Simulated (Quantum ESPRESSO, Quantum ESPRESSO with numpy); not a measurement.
# Carriers in Ba2SeS (invented, started as alpha-NaFeO2)

Aim: where do the bands of Ba2SeS (invented, started as alpha-NaFeO2) have their extrema, how heavy are electrons and holes, and what Seebeck coefficient follows?

Calculated with Quantum ESPRESSO 7.5; DFT PBE, scalar-relativistic, plane waves, SG15 norm-conserving pseudopotentials.

This is a report of a sequence of runs, with most program output left out.

## Step 1: The starting structure

The structure is trigonal, space group R-3m (No. 166). The conventional cell has a = 4.610 Å, b = 4.610 Å, c = 22.586 Å, α = 90.00°, β = 90.00°, γ = 120.00°. Nearest to S lie 6 Ba at 3.26 Å. Nearest to Se lie 6 Ba at 3.26 Å. Nearest to Ba lie 3 Se at 3.26 Å and 3 S at 3.26 Å. Farther neighbours and most contacts between anions are not listed.

## Step 2: A first look on a coarse mesh

A cheap first run: it tells metal from semiconductor and sets the mesh and the occupations of what follows.

Contents of probe.in:

```
&control
   calculation = 'scf'
   prefix = 'x'
   outdir = './tmp'
   pseudo_dir = './pseudo'
   tprnfor = .true.
   tstress = .true.
   verbosity = 'high'
/
&system
   ibrav = 0
   nat = 4
   ntyp = 3
   ecutwfc = 60.0
   occupations = 'smearing'
   smearing = 'gaussian'
   degauss = 0.01
/
&electrons
   conv_thr = 1.0d-07
   mixing_beta = 0.7
   electron_maxstep = 100
/
ATOMIC_SPECIES
 S      32.0600  S.upf
 Se     78.9710  Se.upf
 Ba    137.3270  Ba.upf
CELL_PARAMETERS angstrom
     2.305167979    1.330889353    7.528648000
    -2.305167979    1.330889353    7.528648000
     0.000000000   -2.661778707    7.528648000
ATOMIC_POSITIONS crystal
 S      0.000000000   0.000000000   0.000000000
 Se     0.500000000   0.500000000   0.500000000
 Ba     0.250000000   0.250000000   0.250000000
 Ba     0.750000000   0.750000000   0.750000000
K_POINTS automatic
 6 6 6 0 0 0
```

Command:

```console
OMP_NUM_THREADS=1 mpirun -n 4 pw.x -nk 4 -in probe.in > probe.out
```

Elapsed: 40 s, on 4 MPI ranks of AMD EPYC 9R14 (Zen 4), shared host; peak memory 0.18 GiB.

Numbers from this step:

* free energy: -1944.3128 eV
* energy per atom: -486.0782 eV
* volume per atom: 34.65 Å³
* pressure: 0.4807 GPa
* gap on the ground-state mesh: 2.098 eV

Force by atom:

```csv
atom,x (eV/Å),y (eV/Å),z (eV/Å),size
S1,0.000,0.000,0.000,0.000
Se2,0.000,0.000,0.000,0.000
Ba3,0.000,0.000,0.514,0.514
Ba4,0.000,0.000,-0.514,0.514
```

The cell starts near rest (0.5 GPa), and the mesh shows a gap of 2.10 eV.

## Step 3: Relaxation

Band edges move by tens of meV for each per cent of volume, so cell and ions are relaxed before anything is read from the bands.

relax.in, as its differences from probe.in of step 2:

```diff
@@ -1,3 +1,3 @@
 &control
-   calculation = 'scf'
+   calculation = 'vc-relax'
    prefix = 'x'
@@ -7,3 +7,5 @@
    tstress = .true.
-   verbosity = 'high'
+   forc_conv_thr = 2.0d-05
+   etot_conv_thr = 1.0d-07
+   nstep = 40
 /
@@ -14,10 +16,14 @@
    ecutwfc = 60.0
-   occupations = 'smearing'
-   smearing = 'gaussian'
-   degauss = 0.01
+   occupations = 'fixed'
+   nbnd = 18
 /
 &electrons
-   conv_thr = 1.0d-07
+   conv_thr = 1.0d-11
    mixing_beta = 0.7
    electron_maxstep = 100
+/
+&ions
+/
+&cell
+   press_conv_thr = 0.1
 /
```

Command:

```console
OMP_NUM_THREADS=1 mpirun -n 4 pw.x -nk 4 -in relax.in > relax.out
```

The job ended after 6.4 min (4 MPI ranks; peak memory 0.18 GiB; 26 min of CPU time).

The steps of the relaxation:

```
step  energy less that of the first step (eV)  largest force (eV/Å)  volume (Å³)
   1                                   0.0000                0.5145       138.58
   2                                  -0.0108                0.4252       138.92
   3                                  -0.0202                0.3283       139.26
   4                                  -0.0297                0.1848       139.71
   5                                  -0.0339                0.0088       140.19
   6                                  -0.0339                0.0043       140.14
   7                                  -0.0340                0.0009       140.04
   8                                  -0.0340                0.0009       139.91
   9                                  -0.0340                0.0003       139.91
  10                                  -0.0341                0.0003       139.91
```

| conventional cell, symmetrised | before | after | change |
| --- | --- | --- | --- |
| a (Å) | 4.610 | 4.624 | +0.3 % |
| b (Å) | 4.610 | 4.624 | +0.3 % |
| c (Å) | 22.586 | 22.669 | +0.4 % |
| volume (Å³/atom) | 34.65 | 34.98 | +1.0 % |

The atoms that moved most (Å, as changes of fractional coordinates times the final cell):

| atom | dx | dy | dz | length |
| --- | --- | --- | --- | --- |
| Ba4 | 0.000 | 0.000 | -0.063 | 0.063 |
| Ba3 | 0.000 | 0.000 | 0.063 | 0.063 |

Numbers from this step:

```yaml
free_energy: -1944.3469 eV
energy_per_atom: -486.0867 eV
volume_per_atom: 34.98 Å³
pressure: 0.001333 GPa
gap_on_the_ground_state_mesh: 2.076 eV
```

The relaxation ends with a largest force of 3.2e-4 eV/Å.

## Step 4: Ground state

The self-consistent density of the unstrained cell, on which its band runs build.

Contents of scf.in:

```
&control
   calculation = 'scf'
   prefix = 'x'
   outdir = './tmp'
   pseudo_dir = './pseudo'
   tprnfor = .true.
   tstress = .true.
/
&system
   ibrav = 0
   nat = 4
   ntyp = 3
   ecutwfc = 60.0
   occupations = 'fixed'
   nbnd = 18
/
&electrons
   conv_thr = 1.0d-12
   mixing_beta = 0.7
   electron_maxstep = 100
/
ATOMIC_SPECIES
 S      32.0600  S.upf
 Se     78.9710  Se.upf
 Ba    137.3270  Ba.upf
CELL_PARAMETERS angstrom
     2.311898131    1.334775008    7.556345925
    -2.311898131    1.334775008    7.556345925
     0.000000000   -2.669550017    7.556345925
ATOMIC_POSITIONS crystal
 S      0.000000000   0.000000000   0.000000000
 Se     0.500000000   0.500000000   0.500000000
 Ba     0.252774917   0.252774917   0.252774917
 Ba     0.747225083   0.747225083   0.747225083
K_POINTS automatic
 6 6 6 0 0 0
```

Command:

```console
OMP_NUM_THREADS=1 mpirun -n 4 pw.x -nk 4 -in scf.in > scf.out
```

It took 62 s on 4 MPI ranks; peak memory 0.18 GiB; 4.1 min of CPU time.

At this level the gap is 2.08 eV on the k-mesh of the self-consistent run, which can miss the band edges.

## Step 5: Band mesh and path

A mesh of 12×12×12 points at fixed density shows where the extrema lie and feeds the interpolation.

nscf.in, as its differences from scf.in of step 4:

```diff
@@ -1,3 +1,4 @@
 &control
-   calculation = 'scf'
+  verbosity = 'high'
+   calculation = 'nscf'
    prefix = 'x'
@@ -5,6 +6,5 @@
    pseudo_dir = './pseudo'
-   tprnfor = .true.
-   tstress = .true.
 /
 &system
+  nbnd = 26
    ibrav = 0
@@ -14,5 +14,6 @@
    occupations = 'fixed'
-   nbnd = 18
 /
 &electrons
+  diago_full_acc = .true.
+  diago_thr_init = 1.0d-9
    conv_thr = 1.0d-12
@@ -35,2 +36,2 @@
 K_POINTS automatic
- 6 6 6 0 0 0
+ 12 12 12 0 0 0
```

Command:

```console
OMP_NUM_THREADS=1 mpirun -n 4 pw.x -nk 4 -in nscf.in > nscf.out
```

Elapsed: 6.3 min, on 4 MPI ranks; peak memory 0.12 GiB.

This step gave:

```
gap on the band mesh : 2.076 eV
```

## Step 6: Bands along a path

The levels are followed along a path through the zone.

A path through the symmetry points, for the eye.

bands.in, as its differences from nscf.in of step 5:

```diff
@@ -2,3 +2,3 @@
   verbosity = 'high'
-   calculation = 'nscf'
+   calculation = 'bands'
    prefix = 'x'
@@ -35,3 +35,12 @@
  Ba     0.747225083   0.747225083   0.747225083
-K_POINTS automatic
- 12 12 12 0 0 0
+K_POINTS crystal
+ 59
+   0.000000000  0.000000000  0.000000000 1
+   0.062500000  0.062500000  0.062500000 1
+   0.125000000  0.125000000  0.125000000 1
+   0.187500000  0.187500000  0.187500000 1
+   0.250000000  0.250000000  0.250000000 1
+   0.312500000  0.312500000  0.312500000 1
+   0.375000000  0.375000000  0.375000000 1
+   0.437500000  0.437500000  0.437500000 1
+      [... 51 more points cut here ...]
```

Command:

```console
OMP_NUM_THREADS=1 mpirun -n 4 pw.x -nk 4 -in bands.in > bands.out
```

The job ended after 1.9 min (4 MPI ranks; peak memory 0.12 GiB; 7.8 min of CPU time).

Electronic bands along the path, in eV, zero at the Fermi or highest occupied level of the dense run; v1 is the highest filled band, c1 the lowest empty one:

| point | v4 | v3 | v2 | v1 | c1 | c2 | c3 | c4 |
| --- | --- | --- | --- | --- | --- | --- | --- | --- |
| Γ | -1.07 | -0.05 | 0.00 | 0.00 | 3.24 | 3.73 | 3.73 | 3.74 |
| halfway | -0.97 | -0.46 | -0.17 | -0.17 | 3.66 | 3.89 | 3.94 | 3.94 |
| T | -0.81 | -0.81 | -0.41 | -0.41 | 3.78 | 3.95 | 4.43 | 4.43 |
| halfway | -0.85 | -0.55 | -0.40 | -0.36 | 3.09 | 3.21 | 4.91 | 4.96 |
| H2 | -0.81 | -0.71 | -0.71 | -0.64 | 3.68 | 3.85 | 4.92 | 5.18 |
| jump to H0 | -0.81 | -0.71 | -0.71 | -0.64 | 3.68 | 3.85 | 4.92 | 5.18 |
| halfway | -0.85 | -0.83 | -0.55 | -0.52 | 3.73 | 3.94 | 4.69 | 4.92 |
| L | -0.84 | -0.80 | -0.71 | -0.49 | 3.22 | 3.37 | 5.43 | 5.86 |
| halfway | -0.93 | -0.67 | -0.41 | -0.27 | 3.27 | 4.22 | 4.39 | 4.77 |
| Γ | -1.07 | -0.05 | 0.00 | 0.00 | 3.24 | 3.73 | 3.73 | 3.74 |
| halfway | -0.87 | -0.66 | -0.66 | -0.30 | 3.79 | 4.16 | 4.34 | 4.38 |
| S0 | -0.82 | -0.73 | -0.71 | -0.60 | 3.66 | 4.28 | 4.40 | 5.27 |
| jump to S2 | -0.82 | -0.73 | -0.71 | -0.60 | 3.66 | 4.28 | 4.40 | 5.27 |
| halfway | -0.97 | -0.64 | -0.55 | -0.40 | 2.55 | 4.72 | 5.03 | 6.03 |
| F | -1.05 | -0.64 | -0.21 | -0.18 | 2.08 | 5.15 | 5.38 | 5.61 |
| halfway | -0.81 | -0.75 | -0.61 | -0.45 | 3.29 | 3.87 | 4.53 | 4.53 |
| Γ | -1.07 | -0.05 | 0.00 | 0.00 | 3.24 | 3.73 | 3.73 | 3.74 |

The path shows an indirect gap of 2.08 eV (valence top at Γ, conduction bottom at F). The least direct gap is 2.25 eV.

## Step 7: Curvature at the band edges

The curvature is taken from levels at small steps around each extremum, in 13 directions and at two step lengths.

bands.in, as its differences from that of step 6:

```diff
@@ -36,11 +36,11 @@
 K_POINTS crystal
- 59
-   0.000000000  0.000000000  0.000000000 1
-   0.062500000  0.062500000  0.062500000 1
-   0.125000000  0.125000000  0.125000000 1
-   0.187500000  0.187500000  0.187500000 1
-   0.250000000  0.250000000  0.250000000 1
-   0.312500000  0.312500000  0.312500000 1
-   0.375000000  0.375000000  0.375000000 1
-   0.437500000  0.437500000  0.437500000 1
-      [... 51 more points cut here ...]
+ 159
+   0.000000000 -0.500000000 -0.500000000 1
+   0.014718001 -0.514718001 -0.500000000 1
+   0.008497442 -0.491502558 -0.516994883 1
+   0.048105192 -0.451894808 -0.451894808 1
+   0.016415797 -0.504398599 -0.512017197 1
+   0.004398599 -0.516415797 -0.487982803 1
+   0.044422706 -0.476391690 -0.465984492 1
+  -0.023608310 -0.544422706 -0.534015508 1
+      [... 151 more points cut here ...]
```

Elapsed: 5.4 min, on 4 MPI ranks; peak memory 0.12 GiB; 21 min of CPU time.

Numbers from this step:

- gap: 2.076 eV
- least direct gap at the extrema: 2.255 eV

Principal masses from central differences at 0.008 and 0.03 1/Å; none where several bands meet, where no mass tensor could be fitted or where the gap at the point is too small for a parabola; 0.04 and 0.08 1/Å away from Γ, extrapolated to zero step, since the plane-wave count jumps with k. Band extrema:

```csv
band,point,k1,k2,k3,valleys in the zone,degeneracy,E - E_VBM (eV),direct gap there (eV),m1 (m_e),m2 (m_e),m3 (m_e),DOS mass of one valley (m_e),conductivity mass (m_e),non-parabolicity (1/eV)
conduction,F,0,-0.5,-0.5,3,1,2.076,2.255,0.325,0.329,1.31,0.519,0.436,-
valence,Γ,0,0,0,1,2,0,3.241,-,-,-,-,-,-
valence,F,0,-0.5,-0.5,3,1,-0.1782,2.255,0.36,0.851,12,1.54,0.744,-
```

Cartesian directions of the cell. Directional masses, by row:

```csv
band,point,branch from the edge,offset from the edge (eV),m along 100 (m_e),m along 010 (m_e),m along 001 (m_e),m along 110 (m_e),m along 101 (m_e),m along 011 (m_e),m along 111 (m_e)
conduction,F,1,0,0.523,0.372,0.439,0.614,0.857,0.513,1.15
valence,Γ,1,0,1.22,1.19,0.817,1.21,1.24,0.622,1.9
valence,Γ,2,0,0.292,0.292,0.817,0.292,0.395,0.576,0.321
valence,Γ,3,0.0483,0.766,0.763,0.333,0.764,0.463,0.464,0.533
valence,F,1,0,0.982,0.453,1.18,1.66,2.12,0.804,5.09
valence,F,2,0.032,0.939,0.849,0.545,0.995,2.73,1.12,7
```

Band alignment, in eV, zero at the valence-band maximum:

```csv
,energy (eV)
conduction F,2.08
valence Γ,0.00
valence Γ,0.00
valence Γ,-0.05
valence F,-0.18
valence F,-0.21
```

The refined gap is 2.076 eV, within a few meV of the value on the ground-state mesh. Spin–orbit coupling is left out, and with these heavy atoms it can move the edges and change the masses.

## Step 8: Boltzmann transport at constant relaxation time

Boltzmann transport with one relaxation time: doping only moves the chemical potential, and τ drops out of the Seebeck and Hall coefficients.

This step: DFT PBE, scalar-relativistic, plane waves, SG15 norm-conserving pseudopotentials (Quantum ESPRESSO with numpy post-processing).

This step gave:

| Item | Value |
| --- | --- |
| hole density-of-states mass at 300 K | 1.84 m_e, all valleys |
| electron density-of-states mass at 300 K | 1.15 m_e, all valleys; rough where light |
| gap used | 2.076 eV |

[end of part 1 of 2]

[Launcher and loader lines and one remark on files are left out of these logs.]

[Logs are printed without paths, hosts, clocks, repeated set-up lines and the standing remarks that a program may print on its own settings, such as how far it seeks lower states.]

[Hosts, paths, dates, database ids (printed as entryN), source tags and the programs' standing remarks are cut or masked in the printed files.]
